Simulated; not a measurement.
# N on Co(0001): change of the work function, part 4 of 4

Aim: the work function of Co(0001) at several coverages of N (fcc site), and the dipole that each adsorbate carries.

Plane-wave DFT, PBE, built-in PAW (set soft_1); PAW set soft_1.

So far, work function, upper face (eV): step 2 (the clean slab) 4.92; step 3 (37 atoms, coverage 0.111 ML, cell 3x3) 5.13; step 4 (17 atoms, coverage 0.25 ML, cell 2x2) 5.54.

## Step 5: The covered slab, k-mesh 6×6×1, coverage 0.5 ML

System of this step: N/Co(0001). The cell holds 18 atoms: 16 Co and 2 N. Cell: a = 5.020 Å, b = 5.020 Å, c = 25.446 Å, α = 90.0°, β = 90.0°, γ = 60.0°. Vacuum lies along c.

Another coverage, to see how the dipoles act on each other as their distance changes.

The input, input.yaml:

```yaml
crystal:
  lattice:
    - [5.02, 0.0, 0.0]
    - [2.51, 4.347447527, 0.0]
    - [0.0, 0.0, 25.4464660906]
  atoms:
    - { symbol: Co, position: [0.3333333333, 0.3333333333, 0.353683689], spin: 1.82 }
    - { symbol: Co, position: [0.0, 0.0, 0.4336794729], spin: 1.76 }
    - { symbol: Co, position: [0.3333333333, 0.3333333333, 0.5140558933], spin: 1.74 }
    - { symbol: Co, position: [0.0, 0.0, 0.5905016292], spin: 1.79 }
    - { symbol: Co, position: [0.3333333333, 0.8333333333, 0.353683689], spin: 1.82 }
    - { symbol: Co, position: [0.0, 0.5, 0.4336794729], spin: 1.76 }
    - { symbol: Co, position: [0.3333333333, 0.8333333333, 0.5140558933], spin: 1.74 }
    - { symbol: Co, position: [0.0, 0.5, 0.5905016292], spin: 1.79 }
    - { symbol: Co, position: [0.8333333333, 0.3333333333, 0.353683689], spin: 1.82 }
    - { symbol: Co, position: [0.5, 0.0, 0.4336794729], spin: 1.76 }
    - { symbol: Co, position: [0.8333333333, 0.3333333333, 0.5140558933], spin: 1.74 }
    - { symbol: Co, position: [0.5, 0.0, 0.5905016292], spin: 1.79 }
    - { symbol: Co, position: [0.8333333333, 0.8333333333, 0.353683689], spin: 1.82 }
    - { symbol: Co, position: [0.5, 0.5, 0.4336794729], spin: 1.76 }
    - { symbol: Co, position: [0.8333333333, 0.8333333333, 0.5140558933], spin: 1.74 }
    - { symbol: Co, position: [0.5, 0.5, 0.5905016292], spin: 1.79 }
    - { symbol: "N", position: [0.1666666667, 0.1666666667, 0.646316311] }
    - { symbol: "N", position: [0.6666666667, 0.1666666667, 0.646316311] }
magnetization:
  spin_polarized: true
kpoints:
  mp_grid: { grid: [6, 6, 1] }
hamiltonian:
  xc: pbe
  pseudopotentials: { kind: paw, paw: { folder: soft_1 } }
scf:
  occupations: { method: fermi_dirac, width: 0.1 }
  convergence: { dr2_threshold: 1.0e-08 }
efield:
  axis: 3
  dipole_correction: true
  ramp_position: 0.97
  ramp_width: 0.06
relax:
  f_tol: 0.02
  max_steps: 60
  constraints: [{ sites: [0, 1, 4, 5, 8, 9, 12, 13] }]
output:
  dos: { projected: true, e_range: [-8, 4] }
  write_potential: true
  write_density: true
  volumetric_format: npy
  elf: true
```

Run with:

```sh
> dft run input.yaml --threads 4 --pin off --max-ram 16384MiB --backend cpu --events-out ev --progress --plain --runs-dir out
```

Numbers of over 12 decimals in the logs are rounded to 6 here.

Log:

```text
[...]
Crystal: 18 atoms, lattice volume = 555.348 Å³
Basis set: ecut = 420 eV, 10939 PW (Γ), exchange–correlation on 72×72×360 points (8 copies of the dense FFT grid, shifted against one another)
Bands: 187, of which v1, the nominal top of the filled ones, is band 141 counted from 1 (140 counted from 0)
[...]
- { symbol: Co, position: [0.833333, 0.833333, 0.353683689] }
    - { symbol: Co, position: [0.500000, 0.5, 0.4336794729] }
    - { symbol: Co, position: [0.832170, 0.835661, 0.512102] }
    - { symbol: Co, position: [0.504075, 0.491850, 0.591458] }
    - { symbol: N, position: [0.161279, 0.177443, 0.633207] }
    - { symbol: N, position: [0.661279, 0.177443, 0.633207] }
[key lines of the parts left out:]
SCF converged after 12 iterations
Magnetization: 23.6433 μB (152.8217 up, 129.1783 down)
Free energy (F): -82780.559983 eV
Fermi energy:    2.451165 eV
Dipole field:    D = -0.045531 V/Å  (p = -0.139737 e·Å, saw-weighted, corrected)
Work function:   Φ+ = 6.1271 eV   Φ− = 4.9685 eV
```

It took 19 min on 4 threads of Arm Neoverse V1, shared host; peak memory 3.8 GiB.

Relaxation path:

```
step  energy less that of the first step (eV)  largest force component (eV/Å)
   1                                   0.0000                          4.0594
   2                                  -1.0773                          3.2479
   3                                  -2.1508                          0.6344
   4                                  -2.1824                          0.4144
   5                                  -2.2099                          0.0914
   6                                  -2.2143                          0.0510
   7                                  -2.2149                          0.0059
```

The run keeps the 4 symmetry operations that it works with, so distortions that break them were not tested.

The atoms that moved most (Å):

```
atom     dx      dy      dz  length
 N18  0.000   0.047  -0.334   0.337
 N17  0.000   0.047  -0.334   0.337
 Co4  0.000  -0.083   0.162   0.182
Co12  0.000  -0.083   0.162   0.182
Co15  0.000   0.010  -0.050   0.051
 Co7  0.000   0.010  -0.050   0.051
 Co8  0.000  -0.035   0.024   0.043
Co16  0.000  -0.035   0.024   0.043
```

Final coordinates:

```xyz
18
Lattice="5.0200 0.0000 0.0000 2.5100 4.3474 0.0000 0.0000 0.0000 25.4465" Properties=species:S:1:pos:R:3
Co    2.5100    1.4491    9.0000
Co    0.0000    0.0000   11.0356
Co    2.5100    1.4487   13.0413
Co    0.0000   -0.0826   15.1883
Co    3.7650    3.6229    9.0000
Co    1.2550    2.1737   11.0356
Co    3.7650    3.6330   13.0312
Co    1.2550    2.1383   15.0505
Co    5.0200    1.4491    9.0000
Co    2.5100    0.0000   11.0356
Co    5.0200    1.4487   13.0413
Co    2.5100   -0.0826   15.1883
Co    6.2750    3.6229    9.0000
Co    3.7650    2.1737   11.0356
Co    6.2750    3.6330   13.0312
Co    3.7650    2.1383   15.0505
N     1.2550    0.7714   16.1129
N     3.7650    0.7714   16.1129
```

The density of states has structure finer than the step of the table below, so its rows give means over 0.25 eV, whole bins alone (the curve runs from -8 to 1.98 eV). Peaks (eV: height): total -2.530: 64.3, -2.350: 46.6, -1.590: 43.5, -1.200: 58.3, -1.110: 48.4, -0.900: 67.6, -0.750: 52.4; up -3.250: 29.5, -2.530: 55.1, -2.350: 28.7, -1.200: 37.2, -1.110: 29.5, -1.020: 34.7, -0.900: 40.0; down -1.500: 24.4, -0.930: 28.5, -0.720: 29.3, -0.540: 26.2, -0.060: 23.3, 0.630: 24.7, 0.990: 34.2.

Table of density of states by energy, zero at the Fermi level; means over each step; values in states/eV a cell:

```
energy (eV)  total     up   down
      -7.75   1.00  0.506  0.495
      -7.50  0.986  0.504  0.482
      -7.25   1.09  0.561  0.527
      -7.00   1.73  0.950  0.781
      -6.75   2.42   1.23   1.19
      -6.50   4.35   2.98   1.36
      -6.25   6.35   2.90   3.45
      -6.00   5.29   3.13   2.16
      -5.75   5.53   2.53   3.00
      -5.50   6.34   4.31   2.03
      -5.25   8.84   5.12   3.72
      -5.00   10.5   6.92   3.57
      -4.75   14.3   10.3   3.93
      -4.50   16.2   11.4   4.79
      -4.25   17.6   13.3   4.32
      -4.00   19.3   12.1   7.19
      -3.75   21.1   13.2   7.92
      -3.50   20.8   15.1   5.65
      -3.25   23.6   13.7   9.98
      -3.00   23.5   15.0   8.55
      -2.75   34.1   22.1   12.0
      -2.50   39.6   28.4   11.2
      -2.25   34.9   19.8   15.1
      -2.00   30.3   19.7   10.6
      -1.75   28.4   18.3   10.2
      -1.50   35.5   18.1   17.4
      -1.25   43.3   25.7   17.6
      -1.00   50.3   29.0   21.4
      -0.75   40.0   18.1   21.9
      -0.50   22.4   4.92   17.4
      -0.25   19.9   6.61   13.3
       0.00   20.7   3.71   17.0
       0.25   19.1   4.64   14.5
       0.50   18.6   2.89   15.8
       0.75   23.5   3.11   20.4
       1.00   30.9   5.42   25.5
       1.25   14.5   3.32   11.2
       1.50   9.70   1.64   8.06
       1.75   5.71   1.64   4.07
```

The relaxation took 7 steps and lowered the energy by 2.2 eV; the largest force on the free atoms ends at 0.0059 eV/Å.

The covered face has 6.13 eV, +1.20 eV against the clean one; the bare back face has moved by -0.02 eV, a measure of how thin the slab is.

## Step 6: The covered slab, k-mesh 12×12×1, coverage 1 ML

System of this step: N/Co(0001). The cell holds 5 atoms: 4 Co and 1 N. Its edges and angles: a = 2.510 Å, b = 2.510 Å, c = 25.446 Å, α = 90.0°, β = 90.0°, γ = 60.0°. Vacuum lies along c.

Another coverage, to see how the dipoles act on each other as their distance changes.

input.yaml, the sections that differ from step 5:

```yaml
crystal:
  lattice:
    - [2.51, 0.0, 0.0]
    - [1.255, 2.1737237635, 0.0]
    - [0.0, 0.0, 25.4464660906]
  atoms:
    - { symbol: Co, position: [0.6666666667, 0.6666666667, 0.353683689], spin: 1.82 }
    - { symbol: Co, position: [0.0, 0.0, 0.4336794729], spin: 1.76 }
    - { symbol: Co, position: [0.6666666667, 0.6666666667, 0.5140558933], spin: 1.74 }
    - { symbol: Co, position: [0.0, 0.0, 0.5905016292], spin: 1.79 }
    - { symbol: "N", position: [0.3333333333, 0.3333333333, 0.646316311] }
kpoints:
  mp_grid: { grid: [12, 12, 1] }
relax:
  f_tol: 0.02
  max_steps: 60
  constraints: [{ sites: [0, 1] }]
output:
  write_potential: true
  write_density: true
  volumetric_format: npy
# magnetization, hamiltonian, scf, efield: as in step 5
```

Log:

```text
[...]
Crystal: 5 atoms, lattice volume = 138.837 Å³
Basis set: ecut = 420 eV, 2719 PW (Γ), exchange–correlation on 36×36×360 points (8 copies of the dense FFT grid, shifted against one another)
Bands: 49, of which v1, the nominal top of the filled ones, is band 37 counted from 1 (36 counted from 0)
[...]
F+E_penalty+E_count = -20886.33802458 eV   max|allowed force component| = 2.075e-3 eV/Å
  atoms:
    - { symbol: Co, position: [0.666667, 0.666667, 0.353684] }
[...]
- { symbol: Co, position: [0.666667, 0.666667, 0.511843] }
[...]
- { symbol: N, position: [0.333333, 0.333333, 0.637344] }
[key lines of the parts left out:]
SCF converged after 14 iterations
Magnetization: 5.3857 μB (39.1928 up, 33.8072 down)
Free energy (F): -20886.338025 eV
Fermi energy:    2.579504 eV
Dipole field:    D = -0.072304 V/Å  (p = -0.055476 e·Å, saw-weighted, corrected)
Work function:   Φ+ = 6.7894 eV   Φ− = 4.9495 eV
```

Wall time 71 s (4 threads); peak memory 0.59 GiB.

Step by step:

| step | energy less that of the first step (eV) | largest force component (eV/Å) |
| --- | --- | --- |
| 1 | 0.0000 | 4.4948 |
| 2 | -0.4383 | 3.5092 |
| 3 | -0.8930 | 0.6816 |
| 4 | -0.9091 | 0.2549 |
| 5 | -0.9107 | 0.1127 |
| 6 | -0.9115 | 0.0021 |

The run keeps the 6 symmetry operations that it works with, so distortions that break them were not tested.

The atoms that moved most (Å):

```csv
atom,dx,dy,dz,length
N5,0.000,0.000,-0.228,0.228
Co4,0.000,0.000,0.186,0.186
Co3,0.000,0.000,-0.056,0.056
```

Final coordinates:

```
Co N
1.0
     2.51000    0.00000    0.00000
     1.25500    2.17372    0.00000
     0.00000    0.00000   25.44647
Co N
4 1
Cartesian
  2.5100 1.4491 9.0000
  0.0000 0.0000 11.0356
  2.5100 1.4491 13.0246
  0.0000 0.0000 15.2118
  1.2550 0.7246 16.2182
```

The relaxation took 6 steps and lowered the energy by 0.91 eV; the largest force on the free atoms ends at 0.0021 eV/Å.

The covered face has 6.79 eV, +1.87 eV against the clean one; the bare back face has moved by -0.04 eV, a measure of how thin the slab is.

## Step 7: Work function against coverage

This step: plane-wave DFT, PBE, built-in PAW (set soft_1); work function against coverage; PAW set soft_1.

The runs are now put side by side.

This step gave:

```yaml
work_function_of_the_clean_face: 4.924 eV
largest_change_of_the_work_function: 1.865 eV
```

The work function of the covered face by coverage:

```csv
coverage (adsorbates/nm²),work function of the covered face (eV)
0.00,4.92
2.04,5.13
4.58,5.54
9.16,6.13
18.33,6.79
```

The dipole per adsorbate comes from the change of the cell's dipole. Coverage, by row:

```csv
coverage (1/nm²),coverage (ML),work function (eV),change (eV),"dipole per adsorbate, positive end outwards (debye)",mean height of the added atoms over the highest substrate atom (Å)
2.036,0.1111,5.133,0.2095,-0.273,0.9821
4.582,0.25,5.535,0.611,-0.359,0.9863
9.164,0.5,6.127,1.203,-0.354,0.9246
18.33,1,6.789,1.865,-0.276,1.006
```

## Step 8: What came out

```yaml
work_function_of_the_clean_face: 4.92 eV
work_function_at_0p11_ml: 5.13 eV
work_function_at_0p25_ml: 5.54 eV
work_function_at_0p5_ml: 6.13 eV
work_function_at_1_ml: 6.79 eV
dipole_per_adsorbate_at_0p11_ml_positive_end_outwards: -0.27 D
```

In words: N raises the work function of Co(0001) at the lowest coverage, by 0.21 eV: the adsorbate layer has its negative end outwards. The slab has 4 layers, at the tabulated experimental lattice constant, one starting site was run, and quantum-size effects of a slab this thin can reach one or two tenths of an eV. The magnetic order is the one reached from the typed start; other orders were not compared.

[Logs are printed without paths, hosts, clocks, repeated set-up lines and the standing remarks that a program may print on its own settings, such as how far it seeks lower states.]

[Hosts, paths, dates, database ids (printed as entryN), source tags and the programs' standing remarks are cut or masked in the printed files.]

[Maps of the electrostatic potential energy from the program leave out the sawtooth potential of an applied field or a dipole correction, so their vacuum need not be flat; planar profiles and work functions include it.]

[The density of states shown here was stored with 400 of the rows of the run's finer table, so its peaks can read low, often by over a quarter, or be missed, and its means over a window can be off by a tenth or more.]
